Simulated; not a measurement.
# F on Cu(100): change of the work function, part 3 of 4

How does F on the hollow site change the work function of Cu(100) as the layer fills?

Plane-wave DFT, PBE, built-in PAW (the session's first sound run).

So far, work function, upper face (eV): step 2 (the clean slab) 4.57; step 3 (17 atoms, coverage 0.25 ML, cell 2x2) 5.26.

## 4. The covered slab, k-mesh 6×6×1, coverage 0.5 ML

System of this step: Cu8F (F/Cu(100)). The cell holds 18 atoms: 16 Cu and 2 F. Its edges and angles: a = 5.105 Å, b = 5.105 Å, c = 23.978 Å, α = 90.0°, β = 90.0°, γ = 90.0°. Vacuum lies along c.

Another coverage, to see how the dipoles act on each other as their distance changes.

Input file input.yaml:

```yaml
crystal:
  lattice:
    - [5.1053109602, 0.0, 0.0]
    - [0.0, 5.1053109602, 0.0]
    - [0.0, 0.0, 23.9783933064]
  atoms:
    - { symbol: Cu, position: [0.25, 0.25, 0.3753379088] }
    - { symbol: Cu, position: [0.0, 0.0, 0.4506140116] }
    - { symbol: Cu, position: [0.25, 0.25, 0.5271967012] }
    - { symbol: Cu, position: [0.0, 0.0, 0.6012900521] }
    - { symbol: Cu, position: [0.25, 0.75, 0.3753379088] }
    - { symbol: Cu, position: [0.0, 0.5, 0.4506140116] }
    - { symbol: Cu, position: [0.25, 0.75, 0.5271967012] }
    - { symbol: Cu, position: [0.0, 0.5, 0.6012900521] }
    - { symbol: Cu, position: [0.75, 0.25, 0.3753379088] }
    - { symbol: Cu, position: [0.5, 0.0, 0.4506140116] }
    - { symbol: Cu, position: [0.75, 0.25, 0.5271967012] }
    - { symbol: Cu, position: [0.5, 0.0, 0.6012900521] }
    - { symbol: Cu, position: [0.75, 0.75, 0.3753379088] }
    - { symbol: Cu, position: [0.5, 0.5, 0.4506140116] }
    - { symbol: Cu, position: [0.75, 0.75, 0.5271967012] }
    - { symbol: Cu, position: [0.5, 0.5, 0.6012900521] }
    - { symbol: F, position: [0.25, 0.25, 0.6246620912] }
    - { symbol: F, position: [0.75, 0.75, 0.6246620912] }
kpoints:
  mp_grid: { grid: [6, 6, 1] }
hamiltonian:
  xc: pbe
scf:
  occupations: { method: fermi_dirac, width: 0.1 }
  convergence: { dr2_threshold: 1.0e-08 }
efield:
  axis: 3
  dipole_correction: true
  ramp_position: 0.97
  ramp_width: 0.06
relax:
  f_tol: 0.02
  max_steps: 60
  constraints: [{ sites: [0, 1, 4, 5, 8, 9, 12, 13] }]
output:
  bader: true
  dos: { projected: true, e_range: [-8, 4] }
  write_potential: true
  write_density: true
  volumetric_format: npy
```

The run is started by

```bash
> dft run input.yaml --threads 4 --pin off --max-ram 12288MiB --backend cpu --events-out ev --progress --plain --runs-dir out
```

Numbers of over 12 decimals in the logs are rounded to 6 here.

Log:

```text
[...]
Crystal: 18 atoms, lattice volume = 624.978 Å³
Basis set: ecut = 420 eV, 12233 PW (Γ), exchange–correlation on 72×72×324 points (8 copies of the dense FFT grid, shifted against one another)
Bands: 191, of which v1, the nominal top of the filled ones, is band 159 counted from 1 (158 counted from 0)
Symmetry: 16 space group operations
[...]
k-points: 10 of 36
[...]
SCF iter   1: F=—  HF=-107610.969766 eV  |F-HF|=—  |Δ(HF+E_count)|=         —  Δρ=4.67e-3  dr2=4.53e-1  ethr=1.77e-3  p=0.197 e·Å  D=5.70e-2 V/Å  ΔV_dip=-1.37 eV  dr2_dipole=1.03e-1  V_vac-E_F(+/−)=3.12/4.48 eV  ⟨swp⟩=7.2  Hψ=8030  notcnv=0  defer=110
[...]
SCF iter  12: F=-107610.958829 eV  HF=-107610.958829 eV  |F-HF|=1.73e-8  |Δ(HF+E_count)|=   1.49e-7  Δρ=1.07e-6  dr2=7.20e-9  ethr=3.14e-12  p=0.147 e·Å  D=4.26e-2 V/Å  ΔV_dip=-1.02 eV  dr2_dipole=6.87e-11  V_vac-E_F(+/−)=3.48/4.50 eV  ⟨swp⟩=17.7  Hψ=15420  notcnv=0
SCF 1 converged in 12 iterations: F = -107610.958829 eV  dr2 = 7.20e-9
[...]
relax step   1: F+E_penalty+E_count = -107610.95882932 eV  Δ(F+E_penalty+E_count) = +0.000e0 eV  max|allowed force component| = 5.028e0 eV/Å  Δτ_max = 0.0000 Å  (12 SCF iters, accepted)
[...]
SCF iter  12: F=-107612.555435 eV  HF=-107612.555435 eV  |F-HF|=3.00e-8  |Δ(HF+E_count)|=   7.96e-8  Δρ=9.09e-7  dr2=3.35e-9  ethr=3.14e-12  p=0.090 e·Å  D=2.62e-2 V/Å  ΔV_dip=-0.63 eV  dr2_dipole=5.02e-11  V_vac-E_F(+/−)=3.87/4.49 eV  ⟨swp⟩=9.4  Hψ=12057  notcnv=0
SCF 2 converged in 12 iterations: F = -107612.555435 eV  dr2 = 3.35e-9
relax step   2: F+E_penalty+E_count = -107612.55543498 eV  Δ(F+E_penalty+E_count) = -1.597e0 eV  max|allowed force component| = 4.034e0 eV/Å  Δτ_max = 0.1948 Å  (12 SCF iters, accepted)
SCF iter   1: F=—  HF=-107614.228024 eV  |F-HF|=—  |Δ(HF+E_count)|=         —  Δρ=7.70e-3  dr2=8.86e-1  ethr=2.88e-3  p=0.090 e·Å  D=2.62e-2 V/Å  ΔV_dip=-0.63 eV  dr2_dipole=2.99e-1  V_vac-E_F(+/−)=3.94/4.56 eV  ⟨swp⟩=4.0  Hψ=4844  notcnv=0  defer=159
[...]
SCF iter  12: F=-107614.103301 eV  HF=-107614.103301 eV  |F-HF|=9.46e-8  |Δ(HF+E_count)|=   1.39e-7  Δρ=1.10e-6  dr2=6.90e-9  ethr=3.14e-12  p=-0.041 e·Å  D=-1.19e-2 V/Å  ΔV_dip=0.29 eV  dr2_dipole=3.69e-12  V_vac-E_F(+/−)=4.77/4.49 eV  ⟨swp⟩=14.8  Hψ=14732  notcnv=0
SCF 3 converged in 12 iterations: F = -107614.103301 eV  dr2 = 6.90e-9
[...]
relax step   3: F+E_penalty+E_count = -107614.10330077 eV  Δ(F+E_penalty+E_count) = -1.548e0 eV  max|allowed force component| = 2.231e0 eV/Å  Δτ_max = 0.1950 Å  (12 SCF iters, accepted)
[...]
relax step   4: F+E_penalty+E_count = -107614.69021149 eV  Δ(F+E_penalty+E_count) = -5.869e-1 eV  max|allowed force component| = 3.729e-1 eV/Å  Δτ_max = 0.1989 Å  (13 SCF iters, accepted)
[...]
relax step   5: F+E_penalty+E_count = -107614.75598050 eV  Δ(F+E_penalty+E_count) = -6.577e-2 eV  max|allowed force component| = 1.321e-1 eV/Å  Δτ_max = 0.2000 Å  (12 SCF iters, accepted)
SCF iter   1: F=—  HF=-107614.774205 eV  |F-HF|=—  |Δ(HF+E_count)|=         —  Δρ=2.77e-3  dr2=3.46e-2  ethr=5.63e-5  p=-0.244 e·Å  D=-7.08e-2 V/Å  ΔV_dip=1.70 eV  dr2_dipole=1.25e-3  V_vac-E_F(+/−)=6.16/4.47 eV  ⟨swp⟩=4.3  Hψ=4772  notcnv=0  defer=190
[...]
SCF iter  11: F=-107614.766892 eV  HF=-107614.766891 eV  |F-HF|=1.24e-7  |Δ(HF+E_count)|=   5.33e-8  Δρ=7.26e-7  dr2=2.43e-9  ethr=3.14e-12  p=-0.244 e·Å  D=-7.08e-2 V/Å  ΔV_dip=1.70 eV  dr2_dipole=6.05e-11  V_vac-E_F(+/−)=6.17/4.47 eV  ⟨swp⟩=14.3  Hψ=13890  notcnv=0
SCF 6 converged in 11 iterations: F = -107614.766892 eV  dr2 = 2.43e-9
relax step   6: F+E_penalty+E_count = -107614.76689160 eV  Δ(F+E_penalty+E_count) = -1.091e-2 eV  max|allowed force component| = 4.887e-3 eV/Å  Δτ_max = 0.0404 Å  (11 SCF iters, accepted)
[...]
SCF converged after 11 iterations
Free energy (F): -107614.766892 eV
[...]
Internal energy: -107614.575366 eV  (E = F + TS)
E sigma→0 (E₀):  -107614.671129 eV
Entropy (-TS):   -0.191526 eV (-10.640 meV/atom)
Fermi energy:    1.674964 eV
Dipole field:    D = -0.070758 V/Å  (p = -0.244387 e·Å, saw-weighted, corrected)
Work function:   Φ+ = 6.1709 eV   Φ− = 4.4742 eV
[...]
--- Forces (eV/Å), atoms counted from 1 ---
  atom   1  Cu    -0.00000000     0.00000000     0.13869246
  atom   2  Cu     0.00000000     0.00000000    -0.12719293
  atom   3  Cu     0.00000000     0.00000000     0.00003063
  atom   4  Cu     0.00000000    -0.00000000    -0.00166702
  atom   5  Cu     0.00000000    -0.00000000     0.12728122
  atom   6  Cu     0.00000000    -0.00000000    -0.12719293
  atom   7  Cu    -0.00000000    -0.00000000    -0.00488688
  atom   8  Cu     0.00000000     0.00000000    -0.00166702
  atom   9  Cu     0.00000000     0.00000000     0.12728122
  atom  10  Cu     0.00000000    -0.00000000    -0.12719293
  atom  11  Cu    -0.00000000    -0.00000000    -0.00488688
  atom  12  Cu     0.00000000     0.00000000    -0.00166702
  atom  13  Cu    -0.00000000    -0.00000000     0.13869246
  atom  14  Cu     0.00000000     0.00000000    -0.12719293
  atom  15  Cu     0.00000000     0.00000000     0.00003063
  atom  16  Cu     0.00000000    -0.00000000    -0.00166702
  atom  17  F      0.00000000     0.00000000    -0.00335675
  atom  18  F      0.00000000     0.00000000    -0.00335675
  max |Σ_I F_I| component: 8.16e-5 eV/Å
--- Band table (eV; the first three rows and the last of 10) ---
  k-point 0: bands = [... 155 lower, 1.3544, 1.4015, 1.4621, 1.4621, 1.6344, 1.6344, 1.6824, 1.8589, ... 28 higher]
  k-point 1: bands = [... 155 lower, 0.6818, 0.7522, 1.5776, 1.6409, 1.9091, 2.0891, 2.1595, 2.8739, ... 28 higher]
  k-point 2: bands = [... 155 lower, 0.6040, 0.7601, 1.8359, 2.0020, 2.0234, 2.6944, 2.8553, 3.2185, ... 28 higher]
  k-point 9: bands = [... 155 lower, 0.5841, 0.9102, 0.9102, 0.9981, 0.9981, 2.5224, 2.5224, 2.6355, ... 28 higher]
--- Relaxed structure (6 steps of the walk, 6 accepted, 0 SCFs on fresh bases) ---
  F+E_penalty+E_count = -107614.76689160 eV   max|allowed force component| = 4.887e-3 eV/Å
  atoms:
    - { symbol: Cu, position: [0.25, 0.25, 0.3753379088] }
    - { symbol: Cu, position: [0.0, 0.0, 0.4506140116] }
    - { symbol: Cu, position: [0.25, 0.25, 0.527322] }
    - { symbol: Cu, position: [0, 0, 0.602745] }
    - { symbol: Cu, position: [0.25, 0.750000, 0.3753379088] }
    - { symbol: Cu, position: [0.0, 0.5, 0.4506140116] }
    - { symbol: Cu, position: [0.25, 0.750000, 0.527629] }
    - { symbol: Cu, position: [0, 0.5, 0.602745] }
    - { symbol: Cu, position: [0.750000, 0.25, 0.3753379088] }
    - { symbol: Cu, position: [0.5, 0.0, 0.4506140116] }
    - { symbol: Cu, position: [0.750000, 0.25, 0.527629] }
    - { symbol: Cu, position: [0.5, 0, 0.602745] }
    - { symbol: Cu, position: [0.750000, 0.750000, 0.3753379088] }
    - { symbol: Cu, position: [0.5, 0.5, 0.4506140116] }
    - { symbol: Cu, position: [0.750000, 0.750000, 0.527322] }
    - { symbol: Cu, position: [0.5, 0.5, 0.602745] }
    - { symbol: F, position: [0.25, 0.25, 0.655898] }
    - { symbol: F, position: [0.750000, 0.750000, 0.655898] }
--- Bader charges: 18 sites ---
  site symbol  charge [e]  shift [e]
     0     Cu     -0.0248     0.0002
     1     Cu      0.0203     0.0002
     2     Cu      0.0273     0.0003
     3     Cu      0.3188     0.0000
     4     Cu     -0.0173     0.0002
     5     Cu      0.0203     0.0002
     6     Cu      0.0224     0.0002
     7     Cu      0.3188     0.0000
     8     Cu     -0.0173     0.0002
     9     Cu      0.0203     0.0002
    10     Cu      0.0224     0.0002
    11     Cu      0.3188     0.0000
    12     Cu     -0.0248     0.0002
    13     Cu      0.0203     0.0002
    14     Cu      0.0273     0.0003
    15     Cu      0.3188     0.0000
    16      F     -0.6860     0.0005
    17      F     -0.6860     0.0005
  estimated error of the sums over rays = 3.0e-4 e
```

Run time: 4.3 min. Hardware: 4 threads of Intel Xeon Platinum 8124M at 3.00GHz (Skylake/Cascade Lake), shared host; peak memory 3.1 GiB; 17 min of CPU time.

This run has no spin polarisation, although Cu can carry a moment.

Relaxation path:

```tsv
step	energy less that of the first step (eV)	largest force component (eV/Å)
1	0.0000	5.0276
2	-1.5966	4.0345
3	-3.1445	2.2307
4	-3.7314	0.3729
5	-3.7972	0.1321
6	-3.8081	0.0049
```

The run keeps the 16 symmetry operations that it works with, so distortions that break them were not tested.

The atoms that moved most (Å):

```tsv
atom	dx	dy	dz	length
F18	0.000	0.000	0.749	0.749
F17	0.000	0.000	0.749	0.749
Cu4	0.000	0.000	0.035	0.035
Cu8	0.000	0.000	0.035	0.035
Cu16	0.000	0.000	0.035	0.035
Cu12	0.000	0.000	0.035	0.035
Cu7	0.000	0.000	0.010	0.010
Cu11	0.000	0.000	0.010	0.010
```

The relaxed structure:

```cif
data_structure
_symmetry_space_group_name_H-M 'P 1'
_symmetry_Int_Tables_number 1
_cell_length_a 5.1053
_cell_length_b 5.1053
_cell_length_c 23.9784
_cell_angle_alpha 90.000
_cell_angle_beta 90.000
_cell_angle_gamma 90.000
_cell_volume 624.98
loop_
_atom_site_label
_atom_site_type_symbol
_atom_site_fract_x
_atom_site_fract_y
_atom_site_fract_z
_atom_site_occupancy
Cu1 Cu 0.25000 0.25000 0.37534 1
Cu2 Cu 0.00000 0.00000 0.45061 1
Cu3 Cu 0.25000 0.25000 0.52732 1
Cu4 Cu 0.00000 0.00000 0.60274 1
Cu5 Cu 0.25000 0.75000 0.37534 1
Cu6 Cu 0.00000 0.50000 0.45061 1
Cu7 Cu 0.25000 0.75000 0.52763 1
Cu8 Cu 0.00000 0.50000 0.60274 1
Cu9 Cu 0.75000 0.25000 0.37534 1
Cu10 Cu 0.50000 0.00000 0.45061 1
Cu11 Cu 0.75000 0.25000 0.52763 1
Cu12 Cu 0.50000 0.00000 0.60274 1
Cu13 Cu 0.75000 0.75000 0.37534 1
Cu14 Cu 0.50000 0.50000 0.45061 1
Cu15 Cu 0.75000 0.75000 0.52732 1
Cu16 Cu 0.50000 0.50000 0.60274 1
F17 F 0.25000 0.25000 0.65590 1
F18 F 0.75000 0.75000 0.65590 1
```

Numbers from this step:

| Property | Result |
| --- | --- |
| energy at zero smearing | -107614.6711 eV |
| work function, upper face | 6.171 eV |
| work function, lower face | 4.474 eV |
| dipole along the normal | -0.2444 e·Å |
| step between the vacuum levels | 1.697 eV |

The density of states has structure finer than the step of the table below, so its rows give means over 0.25 eV, whole bins alone (the curve runs from -8 to 1.98 eV). Peaks (eV: height): -2.710: 81.3, -2.590: 79.7, -2.530: 76.5, -2.260: 117, -1.890: 73.5, -1.530: 105, -1.470: 98.6.

The density of states by energy, zero at the Fermi level; means over each step:

```tsv
energy (eV)	density of states (states/eV a cell)
-7.75	1.13
-7.50	1.21
-7.25	1.44
-7.00	2.89
-6.75	3.40
-6.50	2.07
-6.25	3.71
-6.00	6.10
-5.75	5.86
-5.50	9.00
-5.25	15.0
-5.00	20.7
-4.75	11.2
-4.50	15.3
-4.25	16.0
-4.00	38.4
-3.75	32.1
-3.50	28.5
-3.25	39.2
-3.00	40.8
-2.75	61.4
-2.50	52.8
-2.25	64.6
-2.00	58.2
-1.75	67.5
-1.50	77.2
-1.25	33.3
-1.00	14.3
-0.75	6.87
-0.50	4.38
-0.25	6.56
0.00	4.74
0.25	4.55
0.50	6.55
0.75	5.20
1.00	3.80
1.25	4.02
1.50	2.71
1.75	5.82
```

Projected DOS per atom over height of the atomic layer and energy from the Fermi level. Layers: Cu4 Cu4 Cu4 Cu4 F2 from below.

Ten even steps from '0' (0.0 states/eV) to '9' (5.8 states/eV), each cell a mean:
```
00000
00000
00000
00000
00000
00000
00030
54590
96460
84550
56640
34520
23410
14310
02100
00008
00004
00001
00000
00000
00000
00000
```
Columns: height of the atomic layer (Å) from 9 to 15.7 (not evenly spaced); rows upwards: energy from the Fermi level (eV) from -7.96 to 1.95.

The relaxation took 6 steps and lowered the energy by 3.8 eV; the largest force on the free atoms ends at 0.0049 eV/Å.

The covered face has 6.17 eV, +1.60 eV against the clean one; the bare back face has moved by -0.11 eV, a measure of how thin the slab is.

## 5. Adsorbate added, k-mesh 12×12×1, coverage 1 ML

System of this step: Cu4F (F/Cu(100)). The cell holds 5 atoms: 4 Cu and 1 F. Cell: a = 2.553 Å, b = 2.553 Å, c = 23.978 Å, α = 90.0°, β = 90.0°, γ = 90.0°. Vacuum lies along c.

Another coverage, to see how the dipoles act on each other as their distance changes.

input.yaml, the sections that differ from step 4:

```yaml
crystal:
  lattice:
    - [2.5526554801, 0.0, 0.0]
    - [0.0, 2.5526554801, 0.0]
    - [0.0, 0.0, 23.9783933064]
  atoms:
    - { symbol: Cu, position: [0.5, 0.5, 0.3753379088] }
    - { symbol: Cu, position: [0.0, 0.0, 0.4506140116] }
    - { symbol: Cu, position: [0.5, 0.5, 0.5271967012] }
    - { symbol: Cu, position: [0.0, 0.0, 0.6012900521] }
    - { symbol: F, position: [0.5, 0.5, 0.6246620912] }
kpoints:
  mp_grid: { grid: [12, 12, 1] }
relax:
  f_tol: 0.02
  max_steps: 60
  constraints: [{ sites: [0, 1] }]
output:
  bader: true
  write_potential: true
  write_density: true
  volumetric_format: npy
# hamiltonian, scf, efield: as in step 4
```

Log:

```text
[...]
Crystal: 5 atoms, lattice volume = 156.244 Å³
Basis set: ecut = 420 eV, 3069 PW (Γ), exchange–correlation on 36×36×324 points (8 copies of the dense FFT grid, shifted against one another)
Bands: 50, of which v1, the nominal top of the filled ones, is band 42 counted from 1 (41 counted from 0)
Symmetry: 8 space group operations
[...]
- { symbol: Cu, position: [0.5, 0.5, 0.526773] }
    - { symbol: Cu, position: [0, 0.0, 0.603025] }
    - { symbol: F, position: [0.5, 0.5, 0.650338] }
--- Bader charges: 5 sites ---
  site symbol  charge [e]  shift [e]
     0     Cu     -0.0199     0.0002
     1     Cu      0.0256     0.0002
     2     Cu      0.0349     0.0002
     3     Cu      0.6055     0.0009
     4      F     -0.6461     0.0007
  estimated error of the sums over rays = 2.8e-4 e
[key lines of the parts left out:]
SCF converged after 8 iterations
Free energy (F): -27307.362262 eV
Fermi energy:    1.130750 eV
Dipole field:    D = -0.153705 V/Å  (p = -0.132719 e·Å, saw-weighted, corrected)
Work function:   Φ+ = 8.2157 eV   Φ− = 4.5301 eV
```

It took 48 s on 4 threads; peak memory 0.58 GiB.

Step by step:

```tsv
step	energy less that of the first step (eV)	largest force component (eV/Å)
1	0.0000	4.6914
2	-0.6678	3.6889
3	-1.3869	1.2132
4	-1.4600	0.6190
5	-1.4795	0.0484
6	-1.4797	0.0018
```

Forces are held to the 8 operations that the run works with; a distortion that breaks them can't arise in this run.

The atoms that moved most (Å):

```tsv
atom	dx	dy	dz	length
F5	0.000	0.000	0.616	0.616
Cu4	0.000	0.000	0.042	0.042
Cu3	0.000	0.000	-0.010	0.010
```

Running mean over 1.805 Å of the planar mean; the ramp of the sawtooth is left out. Electron's electrostatic potential energy less the Fermi level against z:

```tsv
z (Å)	electron's electrostatic potential energy less the Fermi level (eV)
3	4.53
4	4.53
5	4.53
6	4.49
7	4.06
8	-1.45
9	-8.30
10	-8.73
11	-8.76
12	-8.55
13	-8.44
14	-8.25
15	-8.59
16	1.14
17	7.64
18	8.20
19	8.21
20	8.22
21	8.22
```

The relaxation took 6 steps and lowered the energy by 1.5 eV; the largest force on the free atoms ends at 0.0018 eV/Å.

The covered face has 8.22 eV, +3.65 eV against the clean one; the bare back face has moved by -0.05 eV, a measure of how thin the slab is.

## 6. Work function against coverage

This step: plane-wave DFT, PBE, built-in PAW; work function against coverage.

The runs are now put side by side.

This step gave:

```yaml
work_function_of_the_clean_face: 4.571 eV
largest_change_of_the_work_function: 3.645 eV
```

Work function of the covered face against coverage:

```tsv
coverage (adsorbates/nm²)	work function of the covered face (eV)
0.00	4.57
3.84	5.26
7.67	6.17
15.35	8.22
```

The dipole per adsorbate comes from the change of the cell's dipole. Coverage, by row:

```tsv
coverage (1/nm²)	coverage (ML)	work function (eV)	change (eV)	dipole per adsorbate, positive end outwards (debye)	mean height of the added atoms over the highest substrate atom (Å)
3.837	0.25	5.265	0.6943	-0.512	1.281
7.673	0.5	6.171	1.6	-0.591	1.275
15.35	1	8.216	3.645	-0.639	1.134
```

## 7. The 0.25 ML cell at another level of theory, cutoff 420 eV, functional revpbe

This step: plane-wave DFT, revPBE, built-in PAW.

System of this step: Cu16F (F/Cu(100)). The cell holds 17 atoms: 16 Cu and 1 F. Cell: a = 5.105 Å, b = 5.105 Å, c = 23.978 Å, α = 90.0°, β = 90.0°, γ = 90.0°. Vacuum lies along c.

The geometry is kept and the functional is revPBE.

Input file input.yaml:

```yaml
crystal:
  lattice:
    - [5.1053109602, 0.0, 0.0]
    - [0.0, 5.1053109602, 0.0]
    - [0.0, 0.0, 23.9783933064]
  atoms:
    - { symbol: Cu, position: [0.25, 0.25, 0.3753379088] }
    - { symbol: Cu, position: [0.0, 0.0, 0.4506140116] }
    - { symbol: Cu, position: [0.25, 0.25, 0.5254556386] }
    - { symbol: Cu, position: [-0.0028029184, -0.0028029184, 0.6020852158] }
    - { symbol: Cu, position: [0.25, 0.75, 0.3753379088] }
    - { symbol: Cu, position: [0.0, 0.5, 0.4506140116] }
    - { symbol: Cu, position: [0.25, 0.75, 0.5274518933] }
    - { symbol: Cu, position: [-0.0028029184, 0.5028029184, 0.6020852158] }
    - { symbol: Cu, position: [0.75, 0.25, 0.3753379088] }
    - { symbol: Cu, position: [0.5, 0.0, 0.4506140116] }
    - { symbol: Cu, position: [0.75, 0.25, 0.5274518933] }
    - { symbol: Cu, position: [0.5028029184, -0.0028029184, 0.6020852158] }
    - { symbol: Cu, position: [0.75, 0.75, 0.3753379088] }
    - { symbol: Cu, position: [0.5, 0.5, 0.4506140116] }
    - { symbol: Cu, position: [0.75, 0.75, 0.5293453303] }
    - { symbol: Cu, position: [0.5028029184, 0.5028029184, 0.6020852158] }
    - { symbol: F, position: [0.25, 0.25, 0.6555046038] }
kpoints:
  mp_grid: { grid: [6, 6, 1] }
hamiltonian:
  xc: revpbe
scf:
  occupations: { method: fermi_dirac, width: 0.1 }
  convergence: { dr2_threshold: 1.0e-08 }
efield:
  axis: 3
  dipole_correction: true
  ramp_position: 0.97
  ramp_width: 0.06
output:
  write_potential: true
  write_density: true
  volumetric_format: npy
```

Log:

```text
[...]
Crystal: 17 atoms, lattice volume = 624.978 Å³
Basis set: ecut = 420 eV, 12233 PW (Γ)
Bands: 187, of which v1, the nominal top of the filled ones, is band 156 counted from 1 (155 counted from 0)
Symmetry: 8 space group operations
[...]
k-points: 10 of 36
[...]
SCF iter   1: F=—  HF=-106867.552288 eV  |F-HF|=—  |Δ(HF+E_count)|=         —  Δρ=5.21e-3  dr2=1.25e-1  ethr=1.77e-3  p=-0.073 e·Å  D=-2.12e-2 V/Å  ΔV_dip=0.51 eV  dr2_dipole=1.31e-2  V_vac-E_F(+/−)=4.92/4.42 eV  ⟨swp⟩=7.6  Hψ=7909  notcnv=0  defer=111
[...]
SCF iter  11: F=-106867.566920 eV  HF=-106867.566919 eV  |F-HF|=2.11e-7  |Δ(HF+E_count)|=   3.79e-7  Δρ=1.36e-6  dr2=8.73e-9  ethr=3.22e-12  p=-0.103 e·Å  D=-2.98e-2 V/Å  ΔV_dip=0.71 eV  dr2_dipole=7.81e-14  V_vac-E_F(+/−)=5.10/4.38 eV  ⟨swp⟩=16.2  Hψ=10160  notcnv=0
SCF 1 converged in 11 iterations: F = -106867.566920 eV  dr2 = 8.73e-9
[...]
SCF converged after 11 iterations
Free energy (F): -106867.566920 eV
[...]
Internal energy: -106867.366402 eV  (E = F + TS)
E sigma→0 (E₀):  -106867.466661 eV
Entropy (-TS):   -0.200517 eV (-11.795 meV/atom)
Fermi energy:    1.982063 eV
Dipole field:    D = -0.029778 V/Å  (p = -0.102847 e·Å, saw-weighted, corrected)
Work function:   Φ+ = 5.0955 eV   Φ− = 4.3814 eV
[...]
--- Band table (eV; the first three rows and the last of 10) ---
  k-point 0: bands = [... 152 lower, 1.6599, 1.7008, 1.7008, 1.7340, 1.9490, 1.9508, 1.9508, 2.9273, ... 27 higher]
  k-point 1: bands = [... 152 lower, 0.9297, 1.8817, 1.9014, 1.9810, 2.2189, 2.2976, 2.9633, 3.4577, ... 27 higher]
  k-point 2: bands = [... 152 lower, 0.8327, 1.8773, 2.2729, 2.2791, 2.6616, 2.9852, 3.4322, 3.4434, ... 27 higher]
  k-point 9: bands = [... 152 lower, 0.8641, 1.1188, 1.1188, 1.2425, 2.3078, 2.6061, 2.6061, 2.9182, ... 27 higher]
```

Elapsed: 37 s, on 4 threads; peak memory 2.9 GiB; 2.4 min of CPU time.

Reading the cycles: dr2 is the Hartree energy of the density residual (eV), the measure of convergence; HF is the Harris–Foulkes estimate of the energy, which meets the free energy F at convergence.

Numbers from this step:

| Item | Value |
| --- | --- |
| energy at zero smearing | -106867.4667 eV |
| work function, upper face | 5.095 eV |
| work function, lower face | 4.381 eV |
| dipole along the normal | -0.1028 e·Å |
| step between the vacuum levels | 0.7140 eV |

The work function comes to 5.10 eV, -0.17 eV from the first level.

(Continued in part 4 of 4.)

[Logs are printed without paths, hosts, clocks, repeated set-up lines and the standing remarks that a program may print on its own settings, such as how far it seeks lower states.]

[Hosts, paths, dates, database ids (printed as entryN), source tags and the programs' standing remarks are cut or masked in the printed files.]

[Maps of the electrostatic potential energy from the program leave out the sawtooth potential of an applied field or a dipole correction, so their vacuum need not be flat; planar profiles and work functions include it.]

[The density of states shown here was stored with 400 of the rows of the run's finer table, so its peaks can read low, often by over a quarter, or be missed, and its means over a window can be off by a tenth or more.]
